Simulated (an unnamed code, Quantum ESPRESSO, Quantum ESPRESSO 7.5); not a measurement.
## Thickness dependence of 1T-TiTe2

What does each added layer of 1T-TiTe2 bring in screening, and what does it do to the gap?

Program: Quantum ESPRESSO 7.5. Level of theory: plane-wave DFT, PBE, GBRV ultrasoft pseudopotentials (geometry by the unnamed code with PAW datasets; geometry under PBE and PBE-D3(BJ)). Results are calculated unless marked as measured.

**1. The structure**

The cell holds 3 atoms: 2 Te and 1 Ti. Cell: a = 3.750 Å, b = 3.750 Å, c = 20.676 Å, α = 90.0°, β = 90.0°, γ = 120.0°. It derives from TiTe2. Vacuum lies along c.

**2. Geometry from the unnamed code, 1 layer**

A relaxation in the unnamed code fixes the structure of this slab for the runs on it.

File input.yaml:

```yaml
crystal:
  lattice:
    - [3.75, 0.0, 0.0]
    - [-1.875, 3.2475952642, 0.0]
    - [0.0, 0.0, 20.6759216531]
  atoms:
    - { symbol: Te, position: [0.6666666667, 0.3333333333, 0.4111062202] }
    - { symbol: Ti, position: [0.0, 0.0, 0.5] }
    - { symbol: Te, position: [0.3333333333, 0.6666666667, 0.5888937798] }
kpoints:
  mp_grid: { grid: [12, 12, 1] }
hamiltonian:
  xc: pbe
scf:
  occupations: { method: fermi_dirac, width: 0.05 }
  convergence: { dr2_threshold: 1.0e-08 }
efield:
  axis: 3
  dipole_correction: true
  ramp_position: 0.97
  ramp_width: 0.04
relax:
  f_tol: 0.01
  cell: { fix: [c, alpha, beta] }
output:
  write_potential: true
  write_density: true
  volumetric_format: npy
```

Launch:

```bash
> dft run input.yaml --threads 4 --pin off --max-ram 16384MiB --backend cpu --events-out ev --progress --plain --runs-dir out
```

Numbers of over 12 decimals in the logs are rounded to 6 here.

The program printed:

```text
Warning: relax.cell: scf.convergence.dr2_threshold = 1e-8 eV is looser than the 3e-10 eV advised for a relaxation that steers and ends on the stress (1e-10 eV for each atom of the cell: 3). What an SCF threshold leaves in a stress goes as its square root, and in the free energy as the threshold itself, and one threshold admits the most on a small cell: [figures from the program's tests cut] Set scf.convergence.dr2_threshold to 3e-10 eV or tighter. The threshold is an SCF's pass mark: one that does not reach it within its budget of iterations ends unconverged, or closes short of it on a stop that the run arms, and scf.convergence.dr2_threshold's page says what that costs each kind of run
Engine: dft, aarch64-unknown-linux-gnu
Pseudopotentials: kind: paw
Pseudopotential: Te, paw, valence charge 16, recommended cutoff 420 eV (normal), Te.paw
Pseudopotential: Ti, paw, valence charge 12, recommended cutoff 420 eV (normal), Ti.paw
Functional definition: PBE
  parameter kappa = 0.804
  parameter beta = 0.066725
  exchange = pbe_x(kappa = kappa, mu = beta*pi^2/3)
  correlation = pbe_c(beta = beta)
Crystal: 3 atoms, lattice volume = 251.801 Å³
Basis set: ecut = 420 eV, 4929 PW (Γ), exchange–correlation on 54×54×288 points (8 copies of the dense FFT grid, shifted against one another)
Bands: 27, of which v1, the nominal top of the filled ones, is band 22 counted from 1 (21 counted from 0)
Symmetry: 6 space group operations
k-points: 19 of 144 (time reversal used)
Non-local potential: Te, projectors of the file, l = 0: 2, l = 1: 2, l = 2: 2, l = 3: 2
Non-local potential: Ti, projectors of the file, l = 0: 3, l = 1: 2, l = 2: 3, l = 3: 1
PAW form: soft (Blöchl's): semilocal exchange-correlation on the pseudo side does not see the compensation charge
PAW one-centre angular grid: Te, 590 points (default); XC on 64 Gauss nodes
PAW one-centre angular grid: Ti, 590 points (default); XC on 64 Gauss nodes
Initial density: superposition of atomic densities (neutral atoms: chi_scale 0, normalization atom), corrected by the library's trained network
Initial wavefunctions: pseudopotential atomic-orbital guess
Functional: x = pbe(κ = 0.804, μ = 0.219515), c = pbe(β = 0.066725)
SCF iter   1: F=—  HF=-16461.593025 eV  |F-HF|=—  |Δ(HF+E_count)|=         —  Δρ=2.05e-3  dr2=2.78e-2  ethr=1.77e-3  p=0.000 e·Å  D=1.03e-5 V/Å  ΔV_dip=-0.00 eV  dr2_dipole=1.44e-8  V_vac-E_F(+/−)=4.75/4.75 eV  ⟨swp⟩=8.7  Hψ=2588  notcnv=0
efield: sawtooth ramp at fractional position 0.9700 (set: `efield.ramp_position`, or a place that a band, a saddle search or an elastic batch's reference lends), width 0.0400; the density the first Hamiltonian is built on has a dipole p = 0.000 e·Å; the dipole correction subtracts the counter field D = 1.03e-5 V/Å, which shifts the + side's vacuum level by -0.00 eV against the − side's; the planar-averaged density in the ramp window peaks in size at 8.7e-6 e/Å³
preconditioner: auto → LDOS  [metal: Δε(μ)=0.027 eV  Ē_g=5.981 eV  σ=0.050 eV  W_gap=0.13  n_scr=42 (ndim 8)  ℏωp=9.4 eV  f_vac=0.637  D(μ)=1.48/eV (n_scr^D=6)  β→1.0]
SCF iter   2: F=—  HF=-16461.598176 eV  |F-HF|=—  |Δ(HF+E_count)|=   5.15e-3  Δρ=2.52e-3  dr2=5.68e-2  ethr=6.33e-5  p=-0.000 e·Å  D=-4.01e-5 V/Å  ΔV_dip=0.00 eV  dr2_dipole=5.88e-8  V_vac-E_F(+/−)=4.89/4.89 eV  ⟨swp⟩=3.2  Hψ=1219  notcnv=0
SCF iter   3: F=—  HF=-16461.593174 eV  |F-HF|=—  |Δ(HF+E_count)|=   5.00e-3  Δρ=3.24e-4  dr2=8.68e-4  ethr=6.33e-5  p=-0.000 e·Å  D=-7.14e-6 V/Å  ΔV_dip=0.00 eV  dr2_dipole=6.49e-9  V_vac-E_F(+/−)=4.76/4.76 eV  ⟨swp⟩=2.0  Hψ=722  notcnv=0
SCF iter   4: F=—  HF=-16461.593095 eV  |F-HF|=—  |Δ(HF+E_count)|=   7.94e-5  Δρ=1.45e-4  dr2=8.62e-5  ethr=1.97e-6  p=0.000 e·Å  D=6.53e-6 V/Å  ΔV_dip=-0.00 eV  dr2_dipole=1.15e-9  V_vac-E_F(+/−)=4.79/4.79 eV  ⟨swp⟩=2.0  Hψ=834  notcnv=0
SCF iter   5: F=—  HF=-16461.593058 eV  |F-HF|=—  |Δ(HF+E_count)|=   3.65e-5  Δρ=3.21e-5  dr2=5.34e-6  ethr=1.96e-7  p=0.000 e·Å  D=1.09e-6 V/Å  ΔV_dip=-0.00 eV  dr2_dipole=6.89e-12  V_vac-E_F(+/−)=4.78/4.78 eV  ⟨swp⟩=2.0  Hψ=912  notcnv=0
SCF iter   6: F=—  HF=-16461.593094 eV  |F-HF|=—  |Δ(HF+E_count)|=   3.59e-5  Δρ=9.50e-6  dr2=1.72e-7  ethr=1.21e-8  p=0.000 e·Å  D=1.75e-6 V/Å  ΔV_dip=-0.00 eV  dr2_dipole=5.67e-12  V_vac-E_F(+/−)=4.78/4.78 eV  ⟨swp⟩=2.3  Hψ=929  notcnv=0
SCF iter   7: F=-16461.593095 eV  HF=-16461.593095 eV  |F-HF|=8.98e-8  |Δ(HF+E_count)|=   4.92e-7  Δρ=2.58e-6  dr2=9.92e-9  ethr=2.27e-11  p=0.000 e·Å  D=1.23e-6 V/Å  ΔV_dip=-0.00 eV  dr2_dipole=8.81e-12  V_vac-E_F(+/−)=4.78/4.78 eV  ⟨swp⟩=7.1  Hψ=3622  notcnv=0
SCF 1 converged in 7 iterations: F = -16461.593095 eV  dr2 = 9.92e-9
  greatest PAW one-centre occupation: 0.999 electrons in one spin orbital (limit 2), on the Ti atom at site 1 (counted from 0), in its partial waves of l = 0
relax step   1: F+E_penalty+E_count = -16461.59309482 eV  Δ(F+E_penalty+E_count) = +0.000e0 eV  max|allowed force component| = 7.298e-1 eV/Å  Δτ_max = 0.0000 Å  P = -1.046 GPa  Ω = 251.801 Å³  fix = [c, alpha, beta]  reactions: c -1.707 GPa  (7 SCF iters, accepted)
Crystal: 3 atoms, lattice volume = 253.419 Å³
Basis set: ecut = 420 eV, 4965 PW (Γ), exchange–correlation on 54×54×288 points (8 copies of the dense FFT grid, shifted against one another)
Initial density: handed on by an earlier stage of this run
Initial wavefunctions: those handed on with the density
iter 1 solved again at ethr=5.93e-4 eV; its pass at ethr=3.10e-3 eV (dr2=2.61e-1 eV) is discarded
SCF iter   1: F=—  HF=-16461.608872 eV  |F-HF|=—  |Δ(HF+E_count)|=         —  Δρ=6.99e-3  dr2=2.64e-1  ethr=5.93e-4  p=-0.000 e·Å  D=-3.00e-6 V/Å  ΔV_dip=0.00 eV  dr2_dipole=2.92e-10  V_vac-E_F(+/−)=5.01/5.01 eV  ⟨swp⟩=1.3  Hψ=2867  notcnv=0
efield: sawtooth ramp at fractional position 0.9700 (set: `efield.ramp_position`, or a place that a band, a saddle search or an elastic batch's reference lends), width 0.0400; the density the first Hamiltonian is built on has a dipole p = -0.000 e·Å; the dipole correction subtracts the counter field D = -3.00e-6 V/Å, which shifts the + side's vacuum level by +0.00 eV against the − side's; the planar-averaged density in the ramp window peaks in size at 3.6e-6 e/Å³
preconditioner: auto → LDOS  [metal: Δε(μ)=0.070 eV  Ē_g=6.158 eV  σ=0.050 eV  W_gap=0.33  n_scr=42 (ndim 8)  ℏωp=9.3 eV  f_vac=0.658  D(μ)=1.39/eV (n_scr^D=6)  β→1.0]
[...]
SCF iter   6: F=—  HF=-16461.662943 eV  |F-HF|=—  |Δ(HF+E_count)|=   3.01e-5  Δρ=1.25e-5  dr2=2.07e-7  ethr=1.49e-8  p=0.000 e·Å  D=2.16e-6 V/Å  ΔV_dip=-0.00 eV  dr2_dipole=8.07e-13  V_vac-E_F(+/−)=4.86/4.86 eV  ⟨swp⟩=2.0  Hψ=671  notcnv=0
SCF iter   7: F=—  HF=-16461.662943 eV  |F-HF|=—  |Δ(HF+E_count)|=   7.95e-7  Δρ=2.10e-6  dr2=1.32e-8  ethr=4.70e-10  p=0.000 e·Å  D=1.83e-6 V/Å  ΔV_dip=-0.00 eV  dr2_dipole=8.19e-12  V_vac-E_F(+/−)=4.86/4.86 eV  ⟨swp⟩=2.5  Hψ=761  notcnv=0
SCF iter   8: F=-16461.662943 eV  HF=-16461.662943 eV  |F-HF|=1.70e-9  |Δ(HF+E_count)|=   2.03e-8  Δρ=3.67e-7  dr2=2.76e-10  ethr=2.27e-11  p=0.000 e·Å  D=2.62e-6 V/Å  ΔV_dip=-0.00 eV  dr2_dipole=9.26e-12  V_vac-E_F(+/−)=4.86/4.86 eV  ⟨swp⟩=8.7  Hψ=2943  notcnv=0
SCF 3 converged in 8 iterations: F = -16461.662943 eV  dr2 = 2.76e-10
relax step   3: F+E_penalty+E_count = -16461.66294341 eV  Δ(F+E_penalty+E_count) = -6.985e-2 eV  max|allowed force component| = 5.685e-2 eV/Å  Δτ_max = 0.0906 Å  P = -0.106 GPa  Ω = 252.913 Å³  energy of the carried Pulay correction = -4.947e-5 eV  fix = [c, alpha, beta]  reactions: c -0.126 GPa  (8 SCF iters, accepted)
[...]
relax step   4: F+E_penalty+E_count = -16461.66341405 eV  Δ(F+E_penalty+E_count) = -4.706e-4 eV  max|allowed force component| = 4.666e-3 eV/Å  Δτ_max = 0.0059 Å  P = -0.001 GPa  Ω = 252.466 Å³  energy of the carried Pulay correction = -2.959e-5 eV  fix = [c, alpha, beta]  reactions: c +0.010 GPa  (6 SCF iters, accepted)
Initial wavefunctions: pseudopotential atomic-orbital guess (no wavefunctions were taken with the density)
iter 1 solved again at ethr=8.23e-7 eV; its pass at ethr=3.10e-3 eV (dr2=3.62e-4 eV) is discarded
SCF iter   1: F=—  HF=-16461.662612 eV  |F-HF|=—  |Δ(HF+E_count)|=         —  Δρ=4.77e-5  dr2=1.32e-7  ethr=8.23e-7  p=0.000 e·Å  D=1.64e-6 V/Å  ΔV_dip=-0.00 eV  dr2_dipole=9.87e-12  V_vac-E_F(+/−)=4.86/4.86 eV  ⟨swp⟩=3.3  Hψ=3838  notcnv=0
efield: sawtooth ramp at fractional position 0.9700 (set: `efield.ramp_position`, or a place that a band, a saddle search or an elastic batch's reference lends), width 0.0400; the density the first Hamiltonian is built on has a dipole p = 0.000 e·Å; the dipole correction subtracts the counter field D = 1.64e-6 V/Å, which shifts the + side's vacuum level by -0.00 eV against the − side's; the planar-averaged density in the ramp window peaks in size at 5.4e-6 e/Å³
eigensolver tolerance schedule: the retry pair's looser diagonalisation over-reported the residual by 2735.16 of it (diagonalisation noise at 2.66 of the residual, at the tolerance the schedule requests for it); recorded, not acted on — ethr = c·dr2/N_el stays at c = 1.0e-1
preconditioner: auto → LDOS  [metal: Δε(μ)=0.046 eV  Ē_g=6.108 eV  σ=0.050 eV  W_gap=0.23  n_scr=42 (ndim 8)  ℏωp=9.3 eV  f_vac=0.647  D(μ)=1.29/eV (n_scr^D=6)  β→1.0]
SCF iter   2: F=—  HF=-16461.663446 eV  |F-HF|=—  |Δ(HF+E_count)|=   8.34e-4  Δρ=2.21e-6  dr2=2.95e-8  ethr=3.01e-10  p=0.000 e·Å  D=2.41e-6 V/Å  ΔV_dip=-0.00 eV  dr2_dipole=2.70e-11  V_vac-E_F(+/−)=4.86/4.86 eV  ⟨swp⟩=3.4  Hψ=1112  notcnv=0
SCF iter   3: F=—  HF=-16461.663445 eV  |F-HF|=—  |Δ(HF+E_count)|=   1.22e-6  Δρ=1.81e-6  dr2=2.99e-8  ethr=2.27e-11  p=0.000 e·Å  D=1.29e-6 V/Å  ΔV_dip=-0.00 eV  dr2_dipole=3.38e-11  V_vac-E_F(+/−)=4.86/4.86 eV  ⟨swp⟩=12.8  Hψ=3733  notcnv=0
SCF iter   4: F=-16461.663446 eV  HF=-16461.663446 eV  |F-HF|=5.71e-8  |Δ(HF+E_count)|=   1.16e-6  Δρ=7.86e-7  dr2=3.34e-9  ethr=2.27e-11  p=0.000 e·Å  D=1.82e-6 V/Å  ΔV_dip=-0.00 eV  dr2_dipole=3.87e-12  V_vac-E_F(+/−)=4.86/4.86 eV  ⟨swp⟩=7.3  Hψ=2986  notcnv=0
SCF 5 converged in 4 iterations: F = -16461.663446 eV  dr2 = 3.34e-9
relax step   5: F+E_penalty+E_count = -16461.66344594 eV  Δ(F+E_penalty+E_count) = -3.189e-5 eV  max|allowed force component| = 4.653e-3 eV/Å  Δτ_max = 0.0000 Å  P = -0.001 GPa  Ω = 252.466 Å³  fix = [c, alpha, beta]  reactions: c +0.010 GPa  stress off target by 6.46e-3 GPa on what of the cell is left free  SCF on the basis re-selected at this cell (its energy is not comparable with the rows above)  (4 SCF iters)
basis re-selected at this cell: Δ(F+E_penalty+E_count) = -3.189e-5 eV, ΔP = +0.000 GPa vs the last step (what re-selecting the basis moved, of the pressure what is left beyond the Pulay correction that the steps carried, after the strain that the cell walked since its last selection, with what the two solves' SCF thresholds leave and, on support functions, any second-order correction that the steps lacked; it is no m [...]
WARN: The input density's exchange-correlation potential varies sharply where the density is thin. Do not read a vacuum level from v_tot or v_xc, or from such a field of the output density. On a cell that repeats whose density bears no net charge and no dipole along the vacuum's axis use v_es (v_loc + v_h of the components); under efield.dipole_correction with no amplitude use v_es + v_field, which holds any external [...]
SCF converged after 4 iterations
Free energy (F): -16461.663446 eV
Harris-Foulkes:  -16461.663446 eV  (|F-HF|=5.71e-8)
Internal energy: -16461.652934 eV  (E = F + TS)
E sigma→0 (E₀):  -16461.658190 eV
Entropy (-TS):   -0.010512 eV (-3.504 meV/atom)
Fermi energy:    -0.069146 eV
Dipole field:    D = 0.000004 V/Å  (p = 0.000006 e·Å, saw-weighted, corrected)
Work function:   Φ+ = 4.8584 eV   Φ− = 4.8584 eV
Levels:          The Fermi level and band energies are counted from a zero that moves with the ramp; work functions are not
--- Per-component energies (eV) ---
  E_band       = -1117.916527
  E_kinetic    = 632.090601
  E_local      = -30131.861298  (includes V_loc(G=0)·N_el)
  E_nonlocal   = -612.125419
  E_hartree    = 15127.481109
  E_xc         = -345.925803
  E_vxc        = -330.019158  (∫ρ·V_xc dr)
  E_paw        = -10372.421424  (= ΣΔE_a)
  E_vpaw       = -930.959020  (= ΣTr[D̂ρ^β])
  E_aug_tail   = -0.000211  (compensation charges beyond the density's cutoff)
  E_efield     = 0.000000  (sawtooth field / dipole correction)
  E_vefield    = -0.000038  (∫n·V_field dr)
  E_ewald      = 9241.109510
  E_smearing   = -0.010512  (= −TS)
  E_closure    = 0.000000  (closes the sum)
  Σ components = -16461.663446   (vs F -16461.663446, Δ=0.00e0)
--- Forces (eV/Å), atoms counted from 1 ---
  atom   1  Te     0.00000000     0.00000000    -0.00465349
  atom   2  Ti     0.00000000    -0.00000000     0.00000080
  atom   3  Te    -0.00000000    -0.00000000     0.00465238
  max |Σ_I F_I| component: 3.05e-7 eV/Å
--- Stress (GPa, compression-positive) ---
       -0.006465      -0.000000      -0.000000
       -0.000000      -0.006465      -0.000000
       -0.000000      -0.000000       0.010236
  P = ⅓ Tr σ = -0.0009 GPa (-0.009 kbar)
--- Band table (eV; the first three rows and the last of 19) ---
  k-point 0: bands = [... 18 lower, -1.5220, -1.4823, 0.3707, 0.3707, 0.4489, 1.0829, 1.0829, 3.3014, ... 1 higher]
  k-point 1: bands = [... 18 lower, -1.5117, -1.1424, -0.0987, 0.1437, 0.3980, 1.1005, 1.2356, 2.8504, ... 1 higher]
  k-point 2: bands = [... 18 lower, -1.4994, -1.2458, -0.9385, -0.2280, 0.3020, 1.1740, 1.3847, 2.2529, ... 1 higher]
  k-point 18: bands = [... 18 lower, -3.6630, -2.7519, -1.9902, -1.9902, 1.0075, 1.1546, 1.1546, 2.3658, ... 1 higher]
--- Relaxed structure (4 steps of the walk, 3 accepted, 1 SCFs on fresh bases) ---
  F+E_penalty+E_count = -16461.66344594 eV   max|allowed force component| = 4.653e-3 eV/Å   (the final SCF, on the basis selected at the relaxed cell)
  cell:  # Å, volume = 252.4655 Å³
    - [3.754942, 0.0, 0]
    - [-1.877471, 3.251876, 0]
    - [0, 0, 20.6759216531]
  atoms:
    - { symbol: Te, position: [0.666667, 0.333333, 0.415774] }
    - { symbol: Ti, position: [0, 0, 0.500000] }
    - { symbol: Te, position: [0.333333, 0.666667, 0.584226] }
```

Elapsed: 15 s, on 4 threads of Arm Neoverse V1, shared host; peak memory 0.59 GiB.

Relaxation path:

| step | energy less that of the first step (eV) | largest force component (eV/Å) | pressure (GPa) | volume (Å³) |
| --- | --- | --- | --- | --- |
| 1 | 0.0000 | 0.7298 | -1.05 | 251.80 |
| 2 | 0.0099 | 0.8582 | 1.19 | 253.42 |
| 3 | -0.0698 | 0.0569 | -0.11 | 252.91 |
| 4 | -0.0703 | 0.0047 | 0.00 | 252.47 |
| 5* | -0.0704 | 0.0047 | 0.00 | 252.47 |

Relaxation steps marked * repeat the geometry before them on a plane-wave basis chosen anew for their cell, so energy and pressure can jump there. Relaxation step 2 was tried and not accepted.

Forces are held to the 6 operations that the run works with; a distortion that breaks them can't arise in this run.

| cell as run | before | after | change |
| --- | --- | --- | --- |
| a (Å) | 3.750 | 3.755 | +0.1 % |
| b (Å) | 3.750 | 3.755 | +0.1 % |

The atoms that moved most (Å, along periodic axes as changes of fractional coordinates times the final cell, across vacuum about the mean position):

| atom | dx | dy | dz | length |
| --- | --- | --- | --- | --- |
| Te1 | 0.000 | 0.000 | 0.097 | 0.097 |
| Te3 | 0.000 | 0.000 | -0.097 | 0.097 |

Final coordinates:

```xyz
3
Lattice="3.7549 0.0000 0.0000 -1.8775 3.2519 0.0000 0.0000 0.0000 20.6759" Properties=species:S:1:pos:R:3
Te    1.8775    1.0840    8.5965
Ti    0.0000    0.0000   10.3380
Te    0.0000    2.1679   12.0794
```

This step gave:

```
free energy                     : -16461.6634 eV
energy at zero smearing         : -16461.6582 eV
smearing term TS                : 0.01051 eV
Fermi energy                    : -0.06915 eV
symmetry operations             : 6
work function of the upper face : 4.858 eV
work function of the lower face : 4.858 eV
dipole along the normal         : 5.82e-6 e·Å
```

(Part 1 of 9 ends here.)

[Logs are printed without paths, hosts, clocks, repeated set-up lines and the standing remarks that a program may print on its own settings, such as how far it seeks lower states.]

[Hosts, paths, dates, database ids (printed as entryN), source tags and the programs' standing remarks are cut or masked in the printed files.]

[Maps of the electrostatic potential energy from the unnamed code leave out the sawtooth potential of an applied field or a dipole correction, so their vacuum need not be flat; planar profiles and work functions include it.]
